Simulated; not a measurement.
# K2TcCl6 (started from the K2PtCl6 type) (Fm-3m): how robust is the cRPA U?

What does U in K2TcCl6 (started from the K2PtCl6 type) (Fm-3m) depend on besides the window?

Calculated with an electronic-structure code; constrained RPA on LDA, plane waves, PAW.

The structure was built from a prototype and need not be the compound's stable phase.

## (1) The starting structure

Symmetry: Fm-3m, No. 225, cubic system. Conventional cell: a = 9.324 Å, b = 9.324 Å, c = 9.324 Å, α = 90.00°, β = 90.00°, γ = 90.00°. K has 12 Cl at 3.30 Å nearest. Tc has 6 Cl at 2.31 Å nearest. Cl has 1 Tc at 2.31 Å and 4 K at 3.30 Å nearest. Farther neighbours and most contacts between anions are not listed.

The structure was relaxed with LDA. The structure type comes from a generator and need not be one that this composition takes. The structure was generated from a model, not taken from a measurement. The runs that relaxed it are not among those shown. The program's search for lower electronic states was switched off, so nothing shows that the state found is the lowest. The default PAW set here is soft_2. Its files were made with PBE.

## (2) Base: Tc t2g, bands v2 to c1, 2×2×2 mesh, medium accuracy

Constrained RPA screens the interaction with every transition except those inside the target bands, which a later many-body model would treat itself.

Input file input.yaml:

```yaml
crystal:
  lattice:
    - [4.66207492, 0.0, 4.66207492]
    - [4.66207492, 4.66207492, 0.0]
    - [0.0, 4.66207492, 4.66207492]
  atoms:
    - { symbol: K, position: [0.25, 0.25, 0.25] }
    - { symbol: K, position: [0.75, 0.75, 0.75] }
    - { symbol: Tc, position: [0.0, 0.0, 0.0] }
    - { symbol: Cl, position: [0.2477198361, 0.2477198361, 0.7522801639] }
    - { symbol: Cl, position: [0.7522801639, 0.7522801639, 0.2477198361] }
    - { symbol: Cl, position: [0.2477198361, 0.7522801639, 0.2477198361] }
    - { symbol: Cl, position: [0.7522801639, 0.2477198361, 0.7522801639] }
    - { symbol: Cl, position: [0.7522801639, 0.2477198361, 0.2477198361] }
    - { symbol: Cl, position: [0.2477198361, 0.7522801639, 0.7522801639] }
kpoints:
  mp_grid: { grid: [4, 4, 4] }
hamiltonian:
  xc: lda
scf:
  occupations: { method: gaussian, width: 0.08 }
  n_extra_bands: 19
  max_iter: 150
  lower_state_search: "off"
output:
  crpa:
    kmesh: [2, 2, 2]
    target_bands: [v2, c1]
    projections: [{ species: Tc, l: d, shell: 4, orbitals: [dxz, dyz, dxy] }]
  local_orbitals:
    kmesh: [4, 4, 4]
    orbitals: [{ species: Tc, l: d, shell: 4, orbitals: [dxz, dyz, dxy] }]
    window: { bands: [v2, c1] }
    seedname: lo
```

Started as:

```console
dft run input.yaml --threads 4 --pin off --max-ram 14745MiB --backend cpu --events-out ev --progress --plain --runs-dir out
```

Numbers of over 12 decimals in the logs are rounded to 6 here.

Log:

```text
scf.n_extra_bands = 19 over 38 filled bands (N_el = 75.0): the run solves 57 bands
Engine: dft, aarch64-unknown-linux-gnu
Pseudopotentials: kind: paw
Pseudopotential: K, paw, valence charge 9, recommended cutoff 420 eV (normal), K.paw
Pseudopotential: Tc, paw, valence charge 15, recommended cutoff 500 eV (normal), Tc.paw
Pseudopotential: Cl, paw, valence charge 7, recommended cutoff 420 eV (normal), Cl.paw
Functional definition: SPW92
  exchange = slater_x
  correlation = pw_c
Crystal: 9 atoms, lattice volume = 202.660 Å³
Basis set: ecut = 500 eV, 5065 PW (Γ)
Bands: 57, of which v1, the nominal top of the filled ones, is band 38 counted from 1 (37 counted from 0)
Symmetry: 48 space group operations
Space group: Fm-3m (ITA 225), of the structure as read, at distance tolerance 5.9e-5 Å
k-points: 8 of 64
Non-local potential: K, projectors of the file, l = 0: 3, l = 1: 2, l = 2: 2
Non-local potential: Tc, projectors of the file, l = 0: 3, l = 1: 3, l = 2: 2, l = 3: 2
Non-local potential: Cl, projectors of the file, l = 0: 2, l = 1: 2, l = 2: 2
PAW form: soft (Blöchl's): semilocal exchange-correlation on the pseudo side does not see the compensation charge
PAW frozen core: K, regenerated for the run's functional, and the local potential with it (the file was generated under x = pbe(κ = 0.804, μ = 0.219515), c = pbe(β = 0.066725))
PAW frozen core: Tc, regenerated for the run's functional, and the local potential with it (the file was generated under x = pbe(κ = 0.804, μ = 0.219515), c = pbe(β = 0.066725))
PAW frozen core: Cl, regenerated for the run's functional, and the local potential with it (the file was generated under x = pbe(κ = 0.804, μ = 0.219515), c = pbe(β = 0.066725))
PAW one-centre angular grid: K, 110 points (default); XC on 64 Gauss nodes
PAW one-centre angular grid: Tc, 590 points (default); XC on 64 Gauss nodes
PAW one-centre angular grid: Cl, 110 points (default); XC on 64 Gauss nodes
Initial density: superposition of atomic densities (chi_scale 0.1, normalization cell, long waves kept (reshape's long-wave potential 0.01 eV rms))
Initial wavefunctions: pseudopotential atomic-orbital guess
Functional: x = slater, c = lda
SCF iter   1: F=—  HF=-14557.132205 eV  |F-HF|=—  |Δ(HF+E_count)|=         —  Δρ=9.84e-2  dr2=4.78e1  ethr=3.10e-3  ⟨swp⟩=7.1  Hψ=2132  notcnv=0  defer=36
preconditioner: auto → Kerker (q_TF=auto, 2.312 Å⁻¹)  [metal: Δε(μ)=0.021 eV  Ē_g=13.233 eV  σ=0.080 eV  W_gap=0.14  n_scr=50 (ndim 8)  ℏωp=20.7 eV  f_vac=0.000  D(μ)=14.89/eV (n_scr^D=168)]
SCF iter   2: F=—  HF=-14552.447692 eV  |F-HF|=—  |Δ(HF+E_count)|=    4.68e0  Δρ=4.95e-2  dr2=1.41e1  ethr=3.10e-3  ⟨swp⟩=3.0  Hψ=943  notcnv=0  defer=89
[...]
SCF iter   7: F=—  HF=-14549.642660 eV  |F-HF|=—  |Δ(HF+E_count)|=   5.37e-5  Δρ=1.30e-4  dr2=6.22e-5  ethr=5.16e-7  ⟨swp⟩=2.4  Hψ=623  notcnv=0  defer=93
SCF iter   8: F=—  HF=-14549.642650 eV  |F-HF|=—  |Δ(HF+E_count)|=   9.47e-6  Δρ=2.94e-5  dr2=3.09e-6  ethr=8.29e-8  ⟨swp⟩=2.0  Hψ=472  notcnv=0  defer=93
SCF iter   9: F=-14549.642650 eV  HF=-14549.642650 eV  |F-HF|=3.69e-8  |Δ(HF+E_count)|=   5.13e-7  Δρ=3.59e-6  dr2=4.32e-8  ethr=1.33e-10  ⟨swp⟩=14.5  Hψ=2633  notcnv=0
SCF 1 converged in 9 iterations: F = -14549.642650 eV  dr2 = 4.32e-8
[...]
NSCF: frozen V_eff on 11 k-points
NSCF: frozen V_eff on 3 k-points
[...]
cRPA screening: q 1/8
cRPA screening: q 2/8
cRPA screening: q 6/8 (q-point 4)
SCF converged after 9 iterations
Free energy (F): -14549.642650 eV
Harris-Foulkes:  -14549.642650 eV  (|F-HF|=3.69e-8)
Internal energy: -14549.604969 eV  (E = F + TS)
E sigma→0 (E₀):  -14549.623809 eV
Entropy (-TS):   -0.037681 eV (-4.187 meV/atom)
Fermi energy:    5.503350 eV
--- Per-component energies (eV) ---
  E_band       = -531.713041
  E_kinetic    = 2097.759569
  E_local      = -4815.386645  (includes V_loc(G=0)·N_el)
  E_nonlocal   = 506.138202
  E_hartree    = 1601.295799
  E_xc         = -1138.318812
  E_vxc        = -1348.725469  (∫ρ·V_xc dr)
  E_paw        = -8400.098013  (= ΣΔE_a)
  E_vpaw       = -174.096077  (= ΣTr[D̂ρ^β])
  E_aug_tail   = 0.000255  (compensation charges beyond the density's cutoff)
  E_ewald      = -4403.164994
  E_core_change = 2.169671  (= ΣΔE_core)
  E_smearing   = -0.037681  (= −TS)
  E_closure    = 0.000000  (closes the sum)
  Σ components = -14549.642650   (vs F -14549.642650, Δ=0.00e0)
--- Band table (eV; the first three rows and the last of 8) ---
  k-point 0: bands = [... 34 lower, 4.0826, 4.0826, 5.0955, 5.0955, 5.0955, 8.7936, 8.7936, 9.5735, ... 15 higher]
  k-point 1: bands = [... 34 lower, 3.7803, 3.9072, 5.2525, 5.3279, 5.3279, 8.5515, 8.5515, 10.2352, ... 15 higher]
  k-point 2: bands = [... 34 lower, 3.6622, 3.6622, 5.3315, 5.4828, 5.4828, 8.3620, 8.3620, 11.3100, ... 15 higher]
  k-point 7: bands = [... 34 lower, 3.5793, 3.5793, 5.5118, 5.5118, 5.8794, 7.7997, 8.4723, 12.2841, ... 15 higher]
--- cRPA (band scheme, projected local orbitals): target bands 37..39 (1-based), 3 Wannier function(s), 2×2×2 mesh, 78 bands' worth read of 83 solved, ecut_chi 136.0 eV, v(q+G=0) probe_charge, pair densities all_electron ---
  bands read: the sum over 78 bands ends inside a degenerate multiplet in 4 slots, whose members it reads at an even weight; the widest, k=1: bands 78 to 79 (counted from 1) at 1/2 each
  χ-basis size per q: N_G = 718..740
  window electrons = 3.0000, filled by tetrahedron_uncorrected; constrained ε̄⁻¹(q = 0, 0) head = 0.232117; min gauge Gram eig = 0.6357
  Kanamori averages over each shell's own Wannier functions (sites counted from 0, functions from 1):
    Site 2, 4D, 3 of 5 d orbitals (Wannier functions 1, 2, 3; wannier90's mr 2, 3, 5):
      screened: U = 3.0110 eV, U' = 2.4319 eV, J = 0.2481 eV
      screened, to within: U = 6.7e-3 eV, U' = 6.7e-3 eV, J = 3.9e-4 eV
      bare: V = 10.9137 eV, V' = 10.0617 eV, J = 0.3568 eV
  Hermiticity witness max|P − P†| over intra, direct and exchange elements: 2.66e-15 eV (screened), 1.18e-26 eV (bare)
  Reality witness max|Im| over intra, direct and exchange elements: 7.00e-17 eV (screened), 2.64e-16 eV (bare)
```

It took 23 s on 4 threads of Arm Neoverse V2, shared host; peak memory 1 GiB.

This step gave:

| Quantity | Value |
| --- | --- |
| U | 3.011 eV |
| U prime (inter-orbital) | 2.432 eV |
| J | 0.2481 eV |
| bare V | 10.91 eV |
| bare J | 0.3568 eV |
| stated bound on U | 0.006656 eV |
| U over bare V | 0.2759 |
| electrons in the window | 3.000 |
| head of the constrained inverse dielectric matrix | 0.2321 |
| least eigenvalue of the projection's overlap | 0.6357 |
| target functions | 3 |
| bands in the sums | 78 |
| r.m.s. miss of the model bands | 0.004315 eV |
| width of the target bands | 0.8417 eV |
| weight of the projected orbitals in the window | 0.6806 |

On the Tc t2g shell, screening brings the on-site interaction from 10.9 eV down to U = 3.01 eV.

## (3) Changed: 4×4×4 mesh

Edit input.yaml of step 2 so:

```diff
@@ -26,9 +26,4 @@
   crpa:
-    kmesh: [2, 2, 2]
+    kmesh: [4, 4, 4]
     target_bands: [v2, c1]
     projections: [{ species: Tc, l: d, shell: 4, orbitals: [dxz, dyz, dxy] }]
-  local_orbitals:
-    kmesh: [4, 4, 4]
-    orbitals: [{ species: Tc, l: d, shell: 4, orbitals: [dxz, dyz, dxy] }]
-    window: { bands: [v2, c1] }
-    seedname: lo
```

Log:

```text
[...]
Crystal: 9 atoms, lattice volume = 202.660 Å³
Basis set: ecut = 500 eV, 5065 PW (Γ)
Bands: 57, of which v1, the nominal top of the filled ones, is band 38 counted from 1 (37 counted from 0)
Symmetry: 48 space group operations
[...]
k-points: 8 of 64
[...]
SCF iter   1: F=—  HF=-14557.132205 eV  |F-HF|=—  |Δ(HF+E_count)|=         —  Δρ=9.84e-2  dr2=4.78e1  ethr=3.10e-3  ⟨swp⟩=7.1  Hψ=2132  notcnv=0  defer=36
[...]
SCF iter   9: F=-14549.642650 eV  HF=-14549.642650 eV  |F-HF|=3.69e-8  |Δ(HF+E_count)|=   5.13e-7  Δρ=3.59e-6  dr2=4.32e-8  ethr=1.33e-10  ⟨swp⟩=14.5  Hψ=2633  notcnv=0
SCF 1 converged in 9 iterations: F = -14549.642650 eV  dr2 = 4.32e-8
[...]
NSCF: frozen V_eff on 8 k-points
[...]
cRPA screening: q 1/64
cRPA screening: q 2/64
cRPA screening: q 10/64 (q-point 3)
cRPA screening: q 14/64 (q-point 6)
cRPA screening: q 20/64 (q-point 7)
cRPA screening: q 44/64 (q-point 8)
cRPA screening: q 56/64 (q-point 11)
cRPA screening: q 59/64 (q-point 28)
SCF converged after 9 iterations
Free energy (F): -14549.642650 eV
[...]
Internal energy: -14549.604969 eV  (E = F + TS)
E sigma→0 (E₀):  -14549.623809 eV
Entropy (-TS):   -0.037681 eV (-4.187 meV/atom)
Fermi energy:    5.503350 eV
[...]
--- Band table (eV; the first three rows and the last of 8) ---
  k-point 0: bands = [... 34 lower, 4.0826, 4.0826, 5.0955, 5.0955, 5.0955, 8.7936, 8.7936, 9.5735, ... 15 higher]
  k-point 1: bands = [... 34 lower, 3.7803, 3.9072, 5.2525, 5.3279, 5.3279, 8.5515, 8.5515, 10.2352, ... 15 higher]
  k-point 2: bands = [... 34 lower, 3.6622, 3.6622, 5.3315, 5.4828, 5.4828, 8.3620, 8.3620, 11.3100, ... 15 higher]
  k-point 7: bands = [... 34 lower, 3.5793, 3.5793, 5.5118, 5.5118, 5.8794, 7.7997, 8.4723, 12.2841, ... 15 higher]
[...]
χ-basis size per q: N_G = 718..742
[...]
Site 2, 4D, 3 of 5 d orbitals (Wannier functions 1, 2, 3; wannier90's mr 2, 3, 5):
      screened: U = 2.8599 eV, U' = 2.3055 eV, J = 0.2367 eV
      screened, to within: U = 5.7e-3 eV, U' = 5.7e-3 eV, J = 3.5e-4 eV
      bare: V = 10.5206 eV, V' = 9.6917 eV, J = 0.3432 eV
[...]
```

Run time: 4.1 min. Hardware: 4 threads; peak memory 1.4 GiB; 16 min of CPU time.

Numbers from this step:

```
U                                                 : 2.860 eV
U prime (inter-orbital)                           : 2.306 eV
J                                                 : 0.2367 eV
bare V                                            : 10.52 eV
bare J                                            : 0.3432 eV
stated bound on U                                 : 0.005697 eV
U over bare V                                     : 0.2718
electrons in the window                           : 3.000
head of the constrained inverse dielectric matrix : 0.2851
least eigenvalue of the projection's overlap      : 0.6357
target functions                                  : 3
bands in the sums                                 : 78
width of the target bands                         : 0.8417 eV
weight of the projected orbitals in the window    : 0.6806
```

On the Tc t2g shell, screening brings the on-site interaction from 10.5 eV down to U = 2.86 eV.

## (4) Changed: smooth pair densities

Edit input.yaml of step 3 so:

```diff
@@ -26,4 +26,5 @@
   crpa:
-    kmesh: [4, 4, 4]
+    kmesh: [2, 2, 2]
     target_bands: [v2, c1]
     projections: [{ species: Tc, l: d, shell: 4, orbitals: [dxz, dyz, dxy] }]
+    pair_densities: pseudo
```

Log:

```text
[...]
Crystal: 9 atoms, lattice volume = 202.660 Å³
Basis set: ecut = 500 eV, 5065 PW (Γ)
Bands: 57, of which v1, the nominal top of the filled ones, is band 38 counted from 1 (37 counted from 0)
Symmetry: 48 space group operations
[...]
k-points: 8 of 64
[...]
χ-basis size per q: N_G = 718..740
[...]
Site 2, 4D, 3 of 5 d orbitals (Wannier functions 1, 2, 3; wannier90's mr 2, 3, 5):
      screened: U = 3.0156 eV, U' = 2.4311 eV, J = 0.2506 eV
      screened, to within: U = 5.6e-3 eV, U' = 5.6e-3 eV, J = 2.5e-4 eV
      screened, sum over states alone: U = 3.2480 eV, U' = 2.5319 eV, J = 0.3000 eV
      bare: V = 10.9137 eV, V' = 10.0617 eV, J = 0.3568 eV
[...]
[key lines of the parts left out:]
SCF converged after 9 iterations
Free energy (F): -14549.642650 eV
Fermi energy:    5.503350 eV
```

Wall time 20 s (4 threads); peak memory 0.77 GiB; 75 s of CPU time.

Numbers from this step:

- U: 3.016 eV
- U prime (inter-orbital): 2.431 eV
- J: 0.2506 eV
- bare V: 10.91 eV
- bare J: 0.3568 eV
- stated bound on U: 0.005542 eV
- U over bare V: 0.2763
- electrons in the window: 3.000
- head of the constrained inverse dielectric matrix: 0.2322
- least eigenvalue of the projection's overlap: 0.6357
- target functions: 3
- bands in the sums: 78
- width of the target bands: 0.8417 eV
- weight of the projected orbitals in the window: 0.6806

On the Tc t2g shell, screening brings the on-site interaction from 10.9 eV down to U = 3.02 eV.

## (5) Changed: sums over states on smooth products

Edit input.yaml of step 4 so:

```diff
@@ -29,2 +29,5 @@
     projections: [{ species: Tc, l: d, shell: 4, orbitals: [dxz, dyz, dxy] }]
+    accuracy: sum_over_states
     pair_densities: pseudo
+    n_empty_bands: 76
+    ecut_chi: 136
```

Log:

```text
[...]
Crystal: 9 atoms, lattice volume = 202.660 Å³
Basis set: ecut = 500 eV, 5065 PW (Γ)
Bands: 57, of which v1, the nominal top of the filled ones, is band 38 counted from 1 (37 counted from 0)
Symmetry: 48 space group operations
[...]
k-points: 8 of 64
[...]
χ-basis size per q: N_G = 718..740
[...]
U and J over all bands: no bound (output.crpa.accuracy: sum_over_states); those below are of the sums over the bands read on the sphere of ecut_chi alone
[...]
Site 2, 4D, 3 of 5 d orbitals (Wannier functions 1, 2, 3; wannier90's mr 2, 3, 5):
      screened: U = 3.1629 eV, U' = 2.4612 eV, J = 0.2952 eV
      bare: V = 10.9137 eV, V' = 10.0617 eV, J = 0.3568 eV
[...]
[key lines of the parts left out:]
SCF converged after 9 iterations
Free energy (F): -14549.642650 eV
Fermi energy:    5.503350 eV
```

The job ended after 6.5 s (4 threads; peak memory 0.67 GiB; 24 s of CPU time).

This variant gives U = 3.16 eV against 3.01 eV. It is a finite sum over empty states with no bound on its error and stays out of the table below.

## (6) Changed: a hybrid parent, which the program doesn't serve

This step: constrained RPA on HSE06, plane waves, PAW.

Edit input.yaml of step 5 so:

```diff
@@ -18,3 +18,3 @@
 hamiltonian:
-  xc: lda
+  xc: hse06
 scf:
@@ -29,5 +29 @@
     projections: [{ species: Tc, l: d, shell: 4, orbitals: [dxz, dyz, dxy] }]
-    accuracy: sum_over_states
-    pair_densities: pseudo
-    n_empty_bands: 76
-    ecut_chi: 136
```

Log:

```text
Error: output.crpa with hamiltonian.xc: <hybrid> — the cRPA pass is not lent the exchange term, and with exact exchange the velocity is complete only between two filled bands or a filled and an empty one, where its q→0 head needs it between a partly filled band and a filled or an empty one too; use an LDA or GGA functional, or a τ-reading meta-GGA without exact exchange such as r2scan
```

Elapsed: 0.04 s, on 4 threads; peak memory 0.029 GiB.

The input was rejected at the start.

The program's message: “Error: output.crpa with hamiltonian.xc: <hybrid> — the cRPA pass is not lent the exchange term, and with exact exchange the velocity is complete only between two filled bands or a filled and an empty …”

The fault put into this input: a hybrid parent, which the program doesn't serve.

(Part 1 of 2 ends here.)

[Paths, hosts, dates, memory and timing lines, banners, echoed tables and standing remarks are left out of the program output.]

[Logs are printed without paths, hosts, clocks, repeated set-up lines and the standing remarks that a program may print on its own settings, such as how far it seeks lower states.]

[Runs of the session that timed out or met a known fault of the program may be left out.]

[Hosts, paths, dates, database ids (printed as entryN), source tags and the programs' standing remarks are cut or masked in the printed files.]
